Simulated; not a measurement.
# 1T-SbSBr monolayer in a perpendicular field, part 2 of 2

Aim: how the 1T-SbSBr monolayer screens a field along its normal, and what the field does to its bands. A positive field points along +c.

Plane-wave DFT, PBE-D3(BJ), built-in PAW (set soft_1); PAW set soft_1.

So far. Step 2 (Relaxing the slab): The lattice constant a goes from 4.056 to 3.933 Å.

## 3. Atoms held, field 0

A sawtooth potential applies the field, turning back in the middle of the vacuum. With the dipole correction the typed value is the field outside the slab. The induced dipole is small, so the SCF threshold is tight.

The cell differs from the one that the last finished run ended in (c 36.602 → 21.348 Å).

Input file input.yaml:

```yaml
crystal:
  lattice:
    - [3.9329230325, 0.0, 0.0]
    - [-1.9664615162, 3.4060112572, 0.0]
    - [0.0, 0.0, 21.3483832492]
  atoms:
    - { symbol: Br, position: [0.6666666667, 0.3333333333, 0.4215775918] }
    - { symbol: Sb, position: [0.0, 0.0, 0.5127181079] }
    - { symbol: S, position: [0.3333333333, 0.6666666667, 0.5784224082] }
kpoints:
  mp_grid: { grid: [12, 12, 1] }
  band_path:
    path: [[0, 0, 0], [0.5, 0, 0], [0.33333333, 0.33333333, 0], [0, 0, 0]]
    npoints: 16
hamiltonian:
  xc: pbe
  dispersion: d3bj
  pseudopotentials: { kind: paw, paw: { folder: soft_1 } }
scf:
  occupations: { method: fermi_dirac, width: 0.02585 }
  convergence: { dr2_threshold: 1.0e-10 }
efield:
  axis: 3
  dipole_correction: true
  ramp_position: 0.97
  ramp_width: 0.06
  amplitude: 0
output:
  dos: { projected: true, e_range: [-6, 5] }
  write_potential: true
  write_density: true
  volumetric_format: npy
  elf: true
```

Run with:

```sh
dft run input.yaml --threads 2 --pin off --max-ram 3072MiB --backend cpu --events-out ev --progress --plain --runs-dir out
```

Numbers of over 12 decimals in the logs are rounded to 6 here.

The program printed:

```text
[...]
Crystal: 3 atoms, lattice volume = 285.974 Å³
Basis set: ecut = 420 eV, 5675 PW (Γ)
Bands: 18, of which v1, the nominal top of the filled ones, is band 14 counted from 1 (13 counted from 0)
Symmetry: 6 space group operations
[...]
k-points: 19 of 144 (time reversal used)
[...]
SCF iter   1: F=—  HF=-10172.262299 eV  |F-HF|=—  |Δ(HF+E_count)|=         —  Δρ=1.81e-2  dr2=2.39e0  ethr=3.10e-3  p=0.000 e·Å  D=7.87e-9 V/Å  ΔV_dip=-0.00 eV  dr2_dipole=4.03e-3  V_vac-E_F(+/−)=5.25/5.25 eV  ⟨swp⟩=8.9  Hψ=2359  notcnv=0
efield: sawtooth ramp at fractional position 0.9700 (set: `efield.ramp_position`, or a place that a band, a saddle search or an elastic batch's reference lends), width 0.0600; the density the first Hamiltonian is built on has a dipole p = 0.000 e·Å; the dipole correction subtracts the counter field D = 7.87e-9 V/Å, which shifts the + side's vacuum level by -0.00 eV against the − side's; the planar-averaged density in the ramp window peaks in size at 2.4e-7 e/Å³
[...]
SCF iter   2: F=—  HF=-10171.795124 eV  |F-HF|=—  |Δ(HF+E_count)|=   4.67e-1  Δρ=8.66e-3  dr2=7.24e-1  ethr=3.10e-3  p=-0.031 e·Å  D=-1.94e-2 V/Å  ΔV_dip=0.41 eV  dr2_dipole=9.84e-2  V_vac-E_F(+/−)=5.88/5.46 eV  ⟨swp⟩=3.1  Hψ=798  notcnv=0
[...]
SCF iter  12: F=-10171.704715 eV  HF=-10171.704715 eV  |F-HF|=1.82e-12  |Δ(HF+E_count)|=  4.18e-11  Δρ=2.93e-8  dr2=5.22e-12  ethr=1.00e-12  p=0.008 e·Å  D=5.03e-3 V/Å  ΔV_dip=-0.11 eV  dr2_dipole=4.38e-13  V_vac-E_F(+/−)=5.32/5.43 eV  ⟨swp⟩=3.6  Hψ=854  notcnv=0
SCF 1 converged in 12 iterations: F = -10171.704715 eV  dr2 = 5.22e-12
[...]
NSCF: frozen V_eff on 49 k-points
efield: sawtooth ramp at fractional position 0.9700 (kept from the solve that this one continues, or follows in the run), width 0.0600; the density the first Hamiltonian is built on has a dipole p = 0.008 e·Å; the dipole correction subtracts the counter field D = 5.03e-3 V/Å, which shifts the + side's vacuum level by -0.11 eV against the − side's; the planar-averaged density in the ramp window peaks in size at 1.8e-7 e/Å³
WARN: The output density's exchange-correlation potential varies sharply where the density is thin. Do not read a vacuum level from v_tot or v_xc, or from such a field of the output density. On a cell that repeats whose density bears no net charge and no dipole along the vacuum's axis use v_es (v_loc + v_h of the components); under efield.dipole_correction with no amplitude use v_es + v_field, which holds any externa [...]
SCF converged after 12 iterations
Free energy (F): -10171.704715 eV
[...]
Internal energy: -10171.704715 eV  (E = F + TS)
E sigma→0 (E₀):  -10171.704715 eV
Fermi energy:    -1.950964 eV
Dipole field:    D = 0.005026 V/Å  (p = 0.007943 e·Å, saw-weighted, corrected)
Work function:   Φ+ = 5.3248 eV   Φ− = 5.4321 eV
Levels:          The Fermi level and band energies are counted from a zero that moves with the ramp; work functions are not
[...]
--- Band table (eV; the first three rows and the last of 19) ---
  k-point 0: bands = [... 10 lower, -4.5050, -4.0096, -4.0096, -3.2070, -1.2631, -0.1235, -0.1235, 2.9143]
  k-point 1: bands = [... 10 lower, -4.6539, -4.2490, -3.9881, -2.9299, -0.9907, -0.1606, -0.0080, 3.0195]
  k-point 2: bands = [... 10 lower, -4.9328, -4.5418, -3.9999, -2.7226, -0.7072, 0.1536, 0.2683, 3.1960]
  k-point 18: bands = [... 10 lower, -6.4214, -4.6972, -4.4950, -3.0691, 0.4370, 0.8096, 1.3878, 4.7905]
```

It took 9.2 s on 2 threads of Arm Neoverse V2, shared host; peak memory 0.48 GiB.

The column dr2 measures how far the density is from self-consistency, as an energy; F and HF (Harris–Foulkes) agree once it is small.

This step gave:

```yaml
gap_on_the_k_mesh: 1.456 eV
dipole_along_the_normal: 0.007943 e·Å
gap_along_the_path: 1.413 eV
smallest_direct_gap_along_the_path: 1.931 eV
step_between_the_vacuum_levels: -0.1073 eV
ionisation_energy_upper_face: 6.050 eV
electron_affinity_upper_face: 4.637 eV
ionisation_energy_lower_face: 6.158 eV
gap_the_smaller_of_path_and_mesh: 1.413 eV
```

Running mean over a fixed 2.5 Å (it still follows the layers) of the planar mean; the ramp of the sawtooth is left out. Electron's electrostatic potential energy less the Fermi level against z:

```csv
z (Å),electron's electrostatic potential energy less the Fermi level (eV)
3.0,5.43
3.5,5.43
4.0,5.43
4.5,5.43
5.0,5.43
5.5,5.43
6.0,5.41
6.5,5.33
7.0,4.94
7.5,3.43
8.0,1.13
8.5,-0.616
9.0,-1.98
9.5,-4.00
10.0,-5.37
10.5,-5.57
11.0,-6.04
11.5,-6.55
12.0,-5.16
12.5,-2.56
13.0,-0.101
13.5,2.14
14.0,4.06
14.5,5.04
15.0,5.26
15.5,5.31
16.0,5.32
16.5,5.32
17.0,5.32
17.5,5.32
18.0,5.32
```

The density of states has structure finer than the step of the table below, so its rows give means over 0.25 eV, whole bins alone (the curve runs from -6 to 2.68 eV). Peaks (eV: height): -5.260: 7.42, -3.820: 5.95, -2.580: 32.5, -2.500: 8.53, -1.120: 7.46, 2.380: 6.80, 2.570: 7.23.

Density of states against energy, zero at the Fermi level of the run, which the smearing sets inside the gap; means over each step:

energy (eV), density of states (states/eV a cell) and a bar:
```
    -5.75        0.0 
    -5.50        0.1 
    -5.25        3.3 ############
    -5.00        1.6 ######
    -4.75        2.1 #######
    -4.50        2.1 ########
    -4.25        2.0 #######
    -4.00        2.8 ##########
    -3.75        3.6 #############
    -3.50        2.1 ########
    -3.25        1.6 ######
    -3.00        1.6 ######
    -2.75        4.5 ################
    -2.50        8.3 ##############################
    -2.25        4.7 #################
    -2.00        0.8 ###
    -1.75        0.1 
    -1.50        1.2 ####
    -1.25        2.3 ########
    -1.00        3.0 ###########
    -0.75        1.0 ####
    -0.50        0.0 
    -0.25        0.0 
     0.00        0.0 
     0.25        0.0 
     0.50        0.0 
     0.75        0.1 
     1.00        0.3 #
     1.25        0.7 ###
     1.50        2.5 #########
     1.75        1.9 #######
     2.00        2.3 ########
     2.25        3.0 ###########
     2.50        4.1 ###############
```

Projected DOS per atom over height of the atomic layer and energy from the Fermi level. Layers: Br Sb S from below.

Ten even steps from '_' (0.00 states/eV) to '@' (3.12 states/eV), each cell a mean:
```
..%%--
__==..
__==..
__::__
______
______
______
______
____..
--::==
..__..
______
@@__==
@@__##
::__::
::..::
==::--
::::::
::::::
..::..
......
______
```
Columns: height of the atomic layer (Å) from 9 to 12.3 (not evenly spaced); rows upwards: energy from the Fermi level (eV) from -5.96 to 2.68.

Electronic bands along the path, in eV, zero at the Fermi level of the run, which the smearing sets inside the gap:

```
  point  band 11  band 12  band 13  band 14  band 15  band 16  band 17  band 18
      Γ    -2.55    -2.06    -2.06    -1.26     0.69     1.83     1.83     4.87
halfway    -3.35    -2.58    -2.12    -0.97     1.37     2.51     2.66     5.18
      M    -3.87    -2.58    -2.29    -1.67     1.44     2.84     3.00     4.73
halfway    -3.91    -2.68    -2.52    -1.25     2.16     2.56     3.12     5.39
      K    -4.47    -2.75    -2.54    -1.12     2.39     2.76     3.34     6.74
halfway    -3.11    -2.72    -2.33    -0.82     1.90     2.23     2.77     5.43
      Γ    -2.55    -2.06    -2.06    -1.26     0.69     1.83     1.83     4.87
```

The electronic bands as a text plot (rows in eV, shown from -5.4 to 4.7 only):

```
    4.5 |                    +
    4.1 |
    3.7 |
    3.3 |                       +++++++++++++++
    2.8 |          +++++++++++++++    +++++++++++++++++
    2.4 |       +++++             ++++++++++++++++++++ +++++
    2.0 |+++++++                  ++             ++++++++++++++++
    1.6 |          +++++++++++++++                    ++++  +
    1.1 |   +++++++                                       +++
    0.7 |+++                                                 ++++
    0.3 |
   -0.1 |
   -0.5 |                                              ***
   -1.0 |  **********                ******************   *****
   -1.4 |**          *****     ******                          **
   -1.8 |                 *****
   -2.2 |************************              ******************
   -2.7 |**************************************    **************
   -3.1 |***   ****                          ************ *******
   -3.5 |   ***    *****                        ***      ****
   -3.9 |      **     ****************       ***      ****
   -4.3 |        **             ***   *******      ******
   -4.8 |          ***             ****** ************
   -5.2 |             **************************
         Γ                   M           K                      Γ
```

ELF in the ca plane at fractional y = 0.000, with atoms of Sb within 0.2 Å of it. It is the smooth field of the valence electrons, not physical close to the nuclei.

Values, 6 rows by 16 columns, each cell a mean:
```
0.00 0.00 0.00 0.00 0.03 0.08 0.39 0.18 0.29 0.07 0.01 0.00 0.00 0.00 0.00 0.00
0.00 0.00 0.00 0.03 0.28 0.45 0.30 0.36 0.40 0.34 0.09 0.00 0.00 0.00 0.00 0.00
0.00 0.00 0.00 0.09 0.56 0.78 0.36 0.18 0.60 0.66 0.25 0.02 0.00 0.00 0.00 0.00
0.00 0.00 0.00 0.08 0.51 0.73 0.32 0.23 0.56 0.60 0.21 0.01 0.00 0.00 0.00 0.00
0.00 0.00 0.00 0.02 0.17 0.29 0.33 0.36 0.34 0.22 0.05 0.00 0.00 0.00 0.00 0.00
0.00 0.00 0.00 0.00 0.01 0.06 0.39 0.12 0.29 0.05 0.00 0.00 0.00 0.00 0.00 0.00
```
Columns run along c (16.0 Å, from fractional 0.17 to 0.92 of the cell), rows up along a (3.9 Å). Atoms in or near the plane, at fractional coordinates: Sb at (0.51, 0.00).

Valence density in the ca plane at fractional y = 0.000, with atoms of Sb within 0.2 Å of it. It is the smooth field of the valence electrons, not physical close to the nuclei.

Ten steps, logarithmic in the rise over the least value, from '0' (0 e/Å³) to '9' (14 e/Å³), each cell a mean:
```
00000000000000001258985210000000000000000000
00000000000000001235653210000000000000000000
00000000000000111122222211000000000000000000
00000000000001222111112221100000000000000000
00000000000011222110111222100000000000000000
00000000000011222111111221100000000000000000
00000000000001111111222211000000000000000000
00000000000000011123432210000000000000000000
00000000000000001247874210000000000000000000
00000000000000001268996210000000000000000000
```
Columns run along c (16.0 Å, from fractional 0.17 to 0.92 of the cell), rows up along a (3.9 Å). Atoms in or near the plane, at fractional coordinates: Sb at (0.51, 0.00).

Electrostatic potential energy in the ca plane at fractional y = 0.000, with atoms of Sb within 0.2 Å of it. With pseudopotentials it is smooth inside the atoms' cores, unlike the true potential.

Ten even steps from '0' (-35 eV) to '9' (3 eV), each cell a mean:
```
99999999999999999999984000027899999999999999
99999999999999999999986200158999999999999999
99999999999999999999998755678999999999999999
99999999999999999998899888888899999999999999
99999999999999999988889999988899999999999999
99999999999999999998889988888899999999999999
99999999999999999999998877788999999999999999
99999999999999999999987522478999999999999999
99999999999999999999985000037899999999999999
99999999999999999999983000016899999999999999
```
Columns run along c (16.0 Å, from fractional 0.09 to 0.84 of the cell; values clipped at the 3rd and 97th percentile), rows up along a (3.9 Å). Atoms in or near the plane, at fractional coordinates: Sb at (0.51, 0.00).

The gap is 1.41 eV, with the valence edge 6.05 eV and the conduction edge 4.64 eV under the upper vacuum level. Spin-orbit coupling, left out in this run, matters for the bands of elements this heavy.

## 4. Single point, field 0.1 V/Å

Edit input.yaml of step 3 so:

```diff
@@ -24,7 +24,6 @@
   dipole_correction: true
-  ramp_position: 0.97
-  ramp_width: 0.06
-  amplitude: 0
+  ramp_position: 0.9414
+  ramp_width: 0.1101
+  amplitude: 0.1
 output:
-  dos: { projected: true, e_range: [-6, 5] }
   write_potential: true
@@ -32,2 +31 @@
   volumetric_format: npy
-  elf: true
```

The program printed:

```text
[...]
Crystal: 3 atoms, lattice volume = 285.974 Å³
Basis set: ecut = 420 eV, 5675 PW (Γ)
Bands: 18, of which v1, the nominal top of the filled ones, is band 14 counted from 1 (13 counted from 0)
Symmetry: 6 space group operations
[...]
k-points: 19 of 144 (time reversal used)
[...]
--- Band table (eV; the first three rows and the last of 19) ---
  k-point 0: bands = [... 10 lower, -4.4949, -4.0116, -4.0116, -3.1904, -1.2601, -0.1152, -0.1152, 2.7868]
  k-point 1: bands = [... 10 lower, -4.6449, -4.2499, -3.9892, -2.9172, -0.9860, -0.1529, 0.0003, 2.8849]
  k-point 2: bands = [... 10 lower, -4.9355, -4.5353, -4.0004, -2.7134, -0.7001, 0.1608, 0.2767, 3.1183]
  k-point 18: bands = [... 10 lower, -6.4168, -4.7002, -4.4868, -3.0651, 0.4456, 0.8183, 1.3962, 4.8155]
[key lines of the parts left out:]
SCF converged after 12 iterations
Free energy (F): -10171.707400 eV
Fermi energy:    -1.945130 eV
Dipole field:    D = 0.028957 V/Å  (p = 0.045763 e·Å, saw-weighted, corrected)
```

Run time: 8.4 s. Hardware: 2 threads; peak memory 0.45 GiB.

The dipole is 0.0458 e·Å, 0.0378 e·Å from its value without field, and the gap 1.408 eV.

## 5. Single point, field -0.1 V/Å

Edit input.yaml of step 4 so:

```diff
@@ -26,3 +26,3 @@
   ramp_width: 0.1101
-  amplitude: 0.1
+  amplitude: -0.1
 output:
```

The program printed:

```text
[...]
Crystal: 3 atoms, lattice volume = 285.974 Å³
Basis set: ecut = 420 eV, 5675 PW (Γ)
Bands: 18, of which v1, the nominal top of the filled ones, is band 14 counted from 1 (13 counted from 0)
Symmetry: 6 space group operations
[...]
k-points: 19 of 144 (time reversal used)
[...]
--- Band table (eV; the first three rows and the last of 19) ---
  k-point 0: bands = [... 10 lower, -4.5168, -4.0089, -4.0089, -3.2251, -1.2677, -0.1334, -0.1334, 2.6667]
  k-point 1: bands = [... 10 lower, -4.6647, -4.2496, -3.9885, -2.9441, -0.9971, -0.1699, -0.0179, 2.7588]
  k-point 2: bands = [... 10 lower, -4.9320, -4.5498, -4.0009, -2.7333, -0.7160, 0.1445, 0.2583, 2.9781]
  k-point 18: bands = [... 10 lower, -6.4277, -4.6958, -4.5047, -3.0748, 0.4269, 0.7993, 1.3778, 4.7489]
[key lines of the parts left out:]
SCF converged after 12 iterations
Free energy (F): -10171.705812 eV
Fermi energy:    -1.958340 eV
Dipole field:    D = -0.018915 V/Å  (p = -0.029894 e·Å, saw-weighted, corrected)
```

Wall time 8.3 s (2 threads); peak memory 0.45 GiB.

The dipole is -0.0299 e·Å, -0.0378 e·Å from its value without field, and the gap 1.419 eV.

## 6. Response, atoms held

This step: plane-wave DFT, PBE-D3(BJ), built-in PAW (set soft_1); response to a field along the normal, atoms held; PAW set soft_1.

The dipoles give the slope, and the difference of two potentials shows where the field is screened.

Numbers from this step:

```yaml
equivalent_conductor_thickness_p_eps_0ae: 5.110 Å
distance_between_the_outer_atoms: 3.348 Å
```

Table of dipole of the cell by applied field:

```csv
applied field (V/Å),dipole of the cell (e·Å)
-0.1000,-0.0299
0.0000,0.00794
0.1000,0.0458
```

Local field over the applied field, running mean. From the potentials at -0.1 and 0.1 V/Å; running mean over 2.5 Å. The local field over applied field by z:

z (Å), local field over applied field and a bar:
```
     4.00      1.000 ##############################
     4.30      1.000 ##############################
     4.74      0.999 ##############################
     5.04      0.998 ##############################
     5.49      0.993 ##############################
     5.78      0.987 ##############################
     6.23      0.964 #############################
     6.52      0.934 ############################
     6.82      0.885 ##########################
     7.26      0.772 #######################
     7.56      0.676 ####################
     8.01      0.523 ###############
     8.30      0.419 ############
     8.75      0.274 #######
     9.04      0.194 #####
     9.34      0.135 ###
     9.78      0.084 #
    10.08      0.065 #
    10.53      0.046 
    10.82      0.042 
    11.27      0.052 
    11.56      0.069 #
    12.01      0.122 ###
    12.30      0.186 ####
    12.60      0.271 #######
    13.05      0.426 ############
    13.34      0.532 ###############
    13.79      0.685 ####################
    14.08      0.776 #######################
    14.53      0.885 ##########################
    14.83      0.933 ############################
    15.12      0.962 #############################
    15.57      0.985 ##############################
    15.86      0.992 ##############################
    16.31      0.997 ##############################
    16.60      0.999 ##############################
    17.05      1.000 ##############################
    17.35      1.000 ##############################
```

Electrons, planar mean, per unit field. The induced electron density by z:

```csv
z (Å),induced electron density (e/Å³ per V/Å)
4.5,2.2e-6
5.0,7.9e-6
5.5,2.8e-5
6.0,9.4e-5
6.5,2.9e-4
7.0,8.5e-4
7.5,0.00211
8.0,0.00360
8.5,0.00240
9.0,7.8e-4
9.5,3.9e-4
10.0,-2.4e-4
10.5,-8.9e-6
11.0,6.9e-4
11.5,7.0e-5
12.0,-0.00109
12.5,-0.00141
13.0,-0.00297
13.5,-0.00304
14.0,-0.00159
14.5,-6.3e-4
15.0,-2.3e-4
15.5,-7.6e-5
16.0,-2.4e-5
16.5,-7.4e-6
17.0,-2.2e-6
```

The smaller of the gaps on the path and on the k-mesh, counted as 0 under 0.03 eV. Gap against applied field:

```
applied field (V/Å)  gap (eV)
            -0.1000      1.42
             0.0000      1.41
             0.1000      1.41
```

By hand: between -0.1 and 0.1 V/Å the dipole changes by 0.07566 e·Å, a slope of 0.3783 e·Å²/V. A perfect conductor of thickness t has p = ε₀AEt, so t = 180.95 × 0.3783 / 13.396 = 5.11 Å (e/ε₀ = 180.95 V·Å, A in Å²).

The induced dipole is that of a conductor 5.11 Å thick.

## 7. Results

| Item | Value |
| --- | --- |
| gap without field | 1.41 eV |
| ionisation energy, upper face | 6.05 eV |
| electron affinity, upper face | 4.64 eV |
| step between the vacuum levels | -0.107 eV |
| equivalent conductor thickness, atoms held | 5.11 Å |

In words: The induced dipole equals that of a perfect conductor 5.11 Å thick, while the outer atoms lie 3.35 Å apart; an out-of-plane ε follows only once a thickness t is chosen, by 1 − 1/ε = 5.11 Å / t. The two faces differ: the vacuum level above lies 0.11 eV lower than the one below. The gap stays within 0.01 eV of 1.41 eV over the fields run, up to 0.1 V/Å in size. Semilocal functionals give gaps that are too small, and excitons are not included. Spin-orbit coupling is left out, which matters for the bands of elements this heavy.

[Logs are printed without paths, hosts, clocks, repeated set-up lines and the standing remarks that a program may print on its own settings, such as how far it seeks lower states.]

[Hosts, paths, dates, database ids (printed as entryN), source tags and the programs' standing remarks are cut or masked in the printed files.]

[Maps of the electrostatic potential energy from the program leave out the sawtooth potential of an applied field or a dipole correction, so their vacuum need not be flat; planar profiles and work functions include it.]

[The density of states shown here was stored with 400 of the rows of the run's finer table, so its peaks can read low, often by over a quarter, or be missed, and its means over a window can be off by a tenth or more.]
